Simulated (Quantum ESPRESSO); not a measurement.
# HfO2 (Fm-3m): a volume series of phonon spectra, part 3 of 8

Wanted: mode Grüneisen parameters of HfO2 and a free-energy fit over volumes.

Quantum ESPRESSO 7.5; DFT LDA, scalar-relativistic, plane waves, GBRV ultrasoft pseudopotentials.

So far. Step 2 (A first coarse run): The start is under -18 GPa at this level and looks like an insulator or semiconductor on this mesh. Step 3 (Relaxation): After the last step pw.x solved the final cell once more on a basis chosen for it, which moves the energy without moving the atoms.

### 4. Self-consistent run

A tight ground state at this cell gives the energy of this member; its pressure is the stress at this cutoff, which can carry an offset from the finite basis.

Contents of scf.in:

```
&control
   calculation = 'scf'
   prefix = 'x'
   outdir = './tmp'
   pseudo_dir = './pseudo'
   tprnfor = .true.
   tstress = .true.
/
&system
   ibrav = 0
   nat = 3
   ntyp = 2
   ecutwfc = 45.0
   ecutrho = 270.0
   occupations = 'fixed'
   nbnd = 14
/
&electrons
   conv_thr = 1.0d-12
   mixing_beta = 0.7
   electron_maxstep = 100
/
ATOMIC_SPECIES
 Hf    178.4900  Hf.upf
 O      15.9990  O.upf
CELL_PARAMETERS angstrom
     0.000000000    2.494631224    2.494631224
     2.494631224    0.000000000    2.494631224
     2.494631224    2.494631224    0.000000000
ATOMIC_POSITIONS crystal
 Hf     0.000000000   0.000000000   0.000000000
 O      0.250000000   0.250000000   0.250000000
 O      0.750000000   0.750000000   0.750000000
K_POINTS automatic
 8 8 8 0 0 0
```

Command:

```console
OMP_NUM_THREADS=1 mpirun -n 8 pw.x -nk 8 -in scf.in > scf.out
```

The program printed:

```text
[banner, memory and clock lines left out]
Program PWSCF v.7.5

     Message from routine setup:
     using ibrav=0 with symmetry is DISCOURAGED, use correct ibrav instead

     G-vector sticks info

     bravais-lattice index     =            0
     lattice parameter (alat)  =       6.6668  a.u.
     unit-cell volume          =     209.5297 (a.u.)^3
     number of atoms/cell      =            3
     number of atomic types    =            2
     number of electrons       =        24.00
     number of Kohn-Sham states=           14
     kinetic-energy cutoff     =      45.0000  Ry
     charge density cutoff     =     270.0000  Ry
     scf convergence threshold =      1.0E-12
     mixing beta               =       0.7000
     number of iterations used =            8  plain     mixing
     Exchange-correlation= SLA  PZ   NOGX NOGC
                           (   1   1   0   0   0   0   0)

     celldm(1)=   6.666843  celldm(2)=   0.000000  celldm(3)=   0.000000
     celldm(4)=   0.000000  celldm(5)=   0.000000  celldm(6)=   0.000000

     crystal axes: (cart. coord. in units of alat)
               a(1) = (   0.000000   0.707107   0.707107 )
               a(2) = (   0.707107   0.000000   0.707107 )
               a(3) = (   0.707107   0.707107   0.000000 )

     reciprocal axes: (cart. coord. in units 2 pi/alat)
               b(1) = ( -0.707107  0.707107  0.707107 )
               b(2) = (  0.707107 -0.707107  0.707107 )
               b(3) = (  0.707107  0.707107 -0.707107 )

     PseudoPot. # 1 for Hf read from file:
     ./pseudo/Hf.upf
     Pseudo is Ultrasoft + core correction, Zval = 12.0
     Using radial grid of  921 points,  8 beta functions with:
                l(1) =   0
                l(2) =   0
                l(3) =   0
                l(4) =   1
                l(5) =   1
                l(6) =   2
                l(7) =   2
                l(8) =   3
     Q(r) pseudized with  6 coefficients,  rinner =    1.200   1.200   1.200
                                                       1.200   1.200   1.200
                                                       1.200

     PseudoPot. # 2 for O  read from file:
     ./pseudo/O.upf
     Pseudo is Ultrasoft + core correction, Zval =  6.0
     Using radial grid of  737 points,  5 beta functions with:
                l(1) =   0
                l(2) =   0
                l(3) =   1
                l(4) =   1
                l(5) =   2
     Q(r) pseudized with  8 coefficients,  rinner =    0.900   0.900   0.900
                                                       0.900   0.900

     atomic species   valence    mass     pseudopotential
     Hf               12.00   178.49000     Hf( 1.00)
     O                 6.00    15.99900     O ( 1.00)

     48 Sym. Ops., with inversion, found

   Cartesian axes

     site n.     atom                  positions (alat units)
         1        Hf     tau(   1) = (   0.0000000   0.0000000   0.0000000  )
         2        O      tau(   2) = (   0.3535534   0.3535534   0.3535534  )
         3        O      tau(   3) = (   1.0606602   1.0606602   1.0606602  )

     number of k points=    29
                       cart. coord. in units 2pi/alat
        k(    1) = (   0.0000000   0.0000000   0.0000000), wk =   0.0039062
        k(    2) = (   0.0883883   0.0883883  -0.0883883), wk =   0.0312500
        k(    3) = (   0.1767767   0.1767767  -0.1767767), wk =   0.0312500
        k(    4) = (   0.2651650   0.2651650  -0.2651650), wk =   0.0312500
        k(    5) = (  -0.3535534  -0.3535534   0.3535534), wk =   0.0156250
        k(    6) = (   0.1767767   0.0000000   0.0000000), wk =   0.0234375
        k(    7) = (   0.2651650   0.0883883  -0.0883883), wk =   0.0937500
        k(    8) = (   0.3535534   0.1767767  -0.1767767), wk =   0.0937500
        k(    9) = (  -0.2651650  -0.4419417   0.4419417), wk =   0.0937500
        k(   10) = (  -0.1767767  -0.3535534   0.3535534), wk =   0.0937500
        k(   11) = (  -0.0883883  -0.2651650   0.2651650), wk =   0.0937500
        k(   12) = (   0.0000000  -0.1767767   0.1767767), wk =   0.0468750
        k(   13) = (   0.3535534   0.0000000   0.0000000), wk =   0.0234375
        k(   14) = (   0.4419417   0.0883883  -0.0883883), wk =   0.0937500
        k(   15) = (  -0.1767767  -0.5303301   0.5303301), wk =   0.0937500
        k(   16) = (  -0.0883883  -0.4419417   0.4419417), wk =   0.0937500
[...]
k(   22) = (   0.3535534   0.1767767   0.0000000), wk =   0.0937500
        k(   23) = (  -0.2651650  -0.4419417   0.6187184), wk =   0.1875000
        k(   24) = (  -0.1767767  -0.3535534   0.5303301), wk =   0.0937500
        k(   25) = (  -0.1767767  -0.5303301   0.7071068), wk =   0.0937500
        k(   26) = (  -0.0883883  -0.4419417   0.6187184), wk =   0.1875000
        k(   27) = (   0.0000000  -0.3535534   0.5303301), wk =   0.0937500
        k(   28) = (  -0.7071068   0.1767767  -0.0000000), wk =   0.0468750
        k(   29) = (  -0.7071068   0.3535534   0.0000000), wk =   0.0234375

     Dense  grid:    15593 G-vectors     FFT dimensions: (  36,  36,  36)

     Smooth grid:     8609 G-vectors     FFT dimensions: (  30,  30,  30)

     Initial potential from superposition of free atoms

     starting charge      22.0000, renormalised to      24.0000

     negative rho (up, down):  1.188E-01 0.000E+00
     Starting wfcs are   21 randomized atomic wfcs

     per-process dynamical memory:    25.7 Mb

     Self-consistent Calculation

     iteration #  1     ecut=    45.00 Ry     beta= 0.70
     Davidson diagonalization with overlap
     ethr =  1.00E-02,  avg # of iterations =  2.0

     negative rho (up, down):  1.117E-01 0.000E+00

     total energy              =    -223.36019236 Ry
     estimated scf accuracy    <       1.01163325 Ry

     iteration #  2     ecut=    45.00 Ry     beta= 0.70
     Davidson diagonalization with overlap
     ethr =  4.22E-03,  avg # of iterations =  3.0

     negative rho (up, down):  1.140E-01 0.000E+00

     total energy              =    -223.52416945 Ry
     estimated scf accuracy    <       0.48712124 Ry

     iteration #  3     ecut=    45.00 Ry     beta= 0.70
     Davidson diagonalization with overlap
     ethr =  2.03E-03,  avg # of iterations =  2.2

     negative rho (up, down):  1.156E-01 0.000E+00

     total energy              =    -223.65606191 Ry
     estimated scf accuracy    <       0.01985059 Ry

     iteration #  4     ecut=    45.00 Ry     beta= 0.70
     Davidson diagonalization with overlap
     ethr =  8.27E-05,  avg # of iterations =  2.5

     negative rho (up, down):  1.165E-01 0.000E+00

[...]
negative rho (up, down):  1.166E-01 0.000E+00

     total energy              =    -223.65907439 Ry
     estimated scf accuracy    <          1.7E-10 Ry

     iteration # 11     ecut=    45.00 Ry     beta= 0.70
     Davidson diagonalization with overlap
     ethr =  7.23E-13,  avg # of iterations =  5.0

     negative rho (up, down):  1.166E-01 0.000E+00

     total energy              =    -223.65907439 Ry
     estimated scf accuracy    <          1.5E-09 Ry

     iteration # 12     ecut=    45.00 Ry     beta= 0.70
     Davidson diagonalization with overlap
     ethr =  7.23E-13,  avg # of iterations =  3.9

     negative rho (up, down):  1.166E-01 0.000E+00

     total energy              =    -223.65907439 Ry
     estimated scf accuracy    <          2.0E-10 Ry

     iteration # 13     ecut=    45.00 Ry     beta= 0.70
     Davidson diagonalization with overlap
     ethr =  7.23E-13,  avg # of iterations =  2.0

     negative rho (up, down):  1.166E-01 0.000E+00

     total energy              =    -223.65907439 Ry
     estimated scf accuracy    <          2.0E-11 Ry

     iteration # 14     ecut=    45.00 Ry     beta= 0.70
     Davidson diagonalization with overlap
     ethr =  1.00E-13,  avg # of iterations =  4.0

     negative rho (up, down):  1.166E-01 0.000E+00

     total energy              =    -223.65907439 Ry
     estimated scf accuracy    <          8.4E-12 Ry

     iteration # 15     ecut=    45.00 Ry     beta= 0.70
     Davidson diagonalization with overlap
     ethr =  1.00E-13,  avg # of iterations =  1.2

     negative rho (up, down):  1.166E-01 0.000E+00

     End of self-consistent calculation

          k = 0.0000 0.0000 0.0000 (  1067 PWs)   bands (ev):

   -47.8491 -16.4072 -16.4072 -16.4072  -5.8754  -2.4474   7.1786   7.1786
     7.1786  12.2474  12.2474  12.2474  16.7365  16.7365

          k = 0.0884 0.0884-0.0884 (  1064 PWs)   bands (ev):

   -47.8463 -16.4955 -16.4167 -16.4167  -5.6336  -2.6530   7.3403   7.3403
     7.6478  11.7844  11.9333  11.9333  17.0666  17.0666

          k = 0.1768 0.1768-0.1768 (  1074 PWs)   bands (ev):

   -47.8396 -16.6990 -16.4395 -16.4395  -5.0715  -3.0466   7.7357   7.7357
     8.7169  10.8591  11.3806  11.3806  17.5519  17.5519

          k = 0.2652 0.2652-0.2652 (  1065 PWs)   bands (ev):

   -47.8329 -16.8895 -16.4621 -16.4621  -4.6280  -3.2178   8.1173   8.1173
     9.6738  10.0562  11.0524  11.0524  17.6305  17.6305

          k =-0.3536-0.3536 0.3536 (  1068 PWs)   bands (ev):

   -47.8301 -16.9652 -16.4715 -16.4715  -4.5331  -3.1698   8.2591   8.2591
     9.7344  10.0183  10.9875  10.9875  17.5408  17.5408

          k = 0.1768 0.0000 0.0000 (  1054 PWs)   bands (ev):

   -47.8454 -16.5027 -16.4307 -16.4307  -5.5476  -2.7232   7.3690   7.3690
     7.8817  10.8668  12.2810  12.2810  16.9507  17.2360

          k = 0.2652 0.0884-0.0884 (  1059 PWs)   bands (ev):

   -47.8400 -16.6531 -16.4569 -16.4555  -5.0707  -3.0615   7.6737   7.6930
     8.8358   9.8433  11.9367  12.0374  17.3307  17.5926

          k = 0.3536 0.1768-0.1768 (  1061 PWs)   bands (ev):

   -47.8333 -16.8311 -16.4941 -16.4795  -4.5471  -3.3159   8.0013   8.0762
     9.2466   9.9494  11.3630  11.5617  17.5959  17.7154

          k =-0.2652-0.4419 0.4419 (  1074 PWs)   bands (ev):

   -47.8292 -16.9318 -16.5285 -16.4857  -4.3713  -3.2747   7.9978   8.4008
     9.1115  10.5827  11.0219  11.2618  17.5638  17.6932

          k =-0.1768-0.3536 0.3536 (  1068 PWs)   bands (ev):

   -47.8301 -16.9059 -16.5370 -16.4717  -4.3985  -3.2993   7.8894   8.5122
     9.3149  10.4079  10.5260  11.6504  17.3917  17.9112

          k =-0.0884-0.2652 0.2652 (  1067 PWs)   bands (ev):

   -47.8355 -16.7694 -16.5116 -16.4458  -4.7123  -3.2501   7.7019   8.1828
     9.5308   9.9684  10.5695  12.0787  17.3444  17.9731

          k = 0.0000-0.1768 0.1768 (  1055 PWs)   bands (ev):

   -47.8422 -16.5994 -16.4607 -16.4229  -5.2748  -2.9220   7.4709   7.6532
     8.3825  10.8873  11.1870  12.3093  17.1702  17.5977

          k = 0.3536 0.0000 0.0000 (  1062 PWs)   bands (ev):

   -47.8365 -16.7190 -16.4876 -16.4876  -4.7119  -3.2962   7.9247   7.9247
     8.5626   9.6551  12.1942  12.1942  17.4519  17.5227

          k = 0.4419 0.0884-0.0884 (  1058 PWs)   bands (ev):

   -47.8311 -16.8341 -16.5374 -16.5136  -4.2037  -3.5508   7.6110   8.3334
     8.4170  10.7711  11.8021  11.8307  17.3923  17.8512

          k =-0.1768-0.5303 0.5303 (  1076 PWs)   bands (ev):

   -47.8270 -16.8883 -16.6212 -16.5197  -3.9966  -3.5094   7.2734   8.6199
     8.7546  11.1109  11.4836  11.6283  17.4198  18.0615

          k =-0.0884-0.4419 0.4419 (  1075 PWs)   bands (ev):

   -47.8266 -16.8541 -16.6883 -16.5025  -4.0112  -3.4643   7.4379   8.5693
     9.1394  10.1853  11.4628  11.9250  17.3270  18.2606

          k = 0.0000-0.3536 0.3536 (  1065 PWs)   bands (ev):

[...]
k = 0.5303-0.0000 0.0000 (  1058 PWs)   bands (ev):

[...]
k =-0.0884-0.6187 0.6187 (  1067 PWs)   bands (ev):

[...]
k = 0.0000-0.5303 0.5303 (  1069 PWs)   bands (ev):

[...]
k =-0.7071 0.0000 0.0000 (  1090 PWs)   bands (ev):

[...]
k = 0.3536 0.1768 0.0000 (  1063 PWs)   bands (ev):

   -47.8346 -16.7596 -16.5326 -16.4689  -4.5746  -3.3496   7.7570   8.2311
[...]
k =-0.2652-0.4419 0.6187 (  1069 PWs)   bands (ev):

   -47.8292 -16.8529 -16.6042 -16.4949  -4.1583  -3.4842   7.7424   8.3546
[...]
k =-0.1768-0.3536 0.5303 (  1072 PWs)   bands (ev):

   -47.8269 -16.8894 -16.6326 -16.5077  -4.0939  -3.4089   7.7385   8.1700
[...]
k =-0.1768-0.5303 0.7071 (  1067 PWs)   bands (ev):

   -47.8270 -16.8876 -16.6036 -16.5373  -3.7875  -3.7217   7.0192   8.3940
     9.0141  11.1330  11.7162  11.8245  17.3060  18.1103

          k =-0.0884-0.4419 0.6187 (  1073 PWs)   bands (ev):

   -47.8247 -16.8608 -16.7017 -16.5470  -3.7972  -3.5510   7.0299   8.1092
     9.5686  10.5575  11.5316  12.3499  17.4864  18.2251

          k = 0.0000-0.3536 0.5303 (  1075 PWs)   bands (ev):

   -47.8256 -16.8086 -16.7440 -16.5264  -3.8204  -3.5912   7.5170   7.8665
     9.7121  10.0558  11.6613  12.0959  17.4769  18.2169

          k =-0.7071 0.1768-0.0000 (  1070 PWs)   bands (ev):

   -47.8238 -16.9346 -16.6328 -16.5689  -3.8633  -3.4227   6.3624   8.6543
     9.5426  10.9278  11.3234  12.7798  17.1027  18.4466

          k =-0.7071 0.3536 0.0000 (  1084 PWs)   bands (ev):

   -47.8238 -16.7867 -16.7867 -16.5706  -3.6383  -3.6383   7.2845   7.5053
    10.2000  10.2000  11.4042  12.6619  17.7636  18.1396

     highest occupied, lowest unoccupied level (ev):    12.8874   16.6356

!    total energy              =    -223.65907439 Ry
     estimated scf accuracy    <          2.5E-13 Ry

     The total energy is the sum of the following terms:
     one-electron contribution =     -22.49571883 Ry
     hartree contribution      =      26.67639441 Ry
     xc contribution           =     -89.98424289 Ry
     ewald contribution        =    -137.85550707 Ry

     convergence has been achieved in  15 iterations

     negative rho (up, down):  1.166E-01 0.000E+00

     Forces acting on atoms (cartesian axes, Ry/au):

     atom    1 type  1   force =     0.00000000    0.00000000    0.00000000
     atom    2 type  2   force =     0.00000000    0.00000000   -0.00000000
     atom    3 type  2   force =    -0.00000000   -0.00000000    0.00000000

     Total force =     0.000000     Total SCF correction =     0.000000

     Computing stress (Cartesian axis) and pressure

     negative rho (up, down):  1.166E-01 0.000E+00
          total   stress  (Ry/bohr**3)                   (kbar)     P=       -0.05
  -0.00000031  -0.00000000   0.00000000           -0.05       -0.00        0.00
  -0.00000000  -0.00000031   0.00000000           -0.00       -0.05        0.00
   0.00000000   0.00000000  -0.00000031            0.00        0.00       -0.05

     XML data file, charge density, pseudopotentials, collected wavefunctions
```

It took 3.7 s on 8 MPI ranks of Arm Neoverse V1, shared host; 29 s of CPU time.

On a basis chosen for the relaxed cell the pressure is -0.005 GPa, small enough for phonons.

[end of part 3 of 8]

[Logs are printed without paths, hosts, clocks, repeated set-up lines and the standing remarks that a program may print on its own settings, such as how far it seeks lower states.]

[Hosts, paths, dates, database ids (printed as entryN), source tags and the programs' standing remarks are cut or masked in the printed files.]

[A step with changed settings may run another functional than the one named; its input shows which.]

[Of the runs on displaced cells, only some may be shown.]
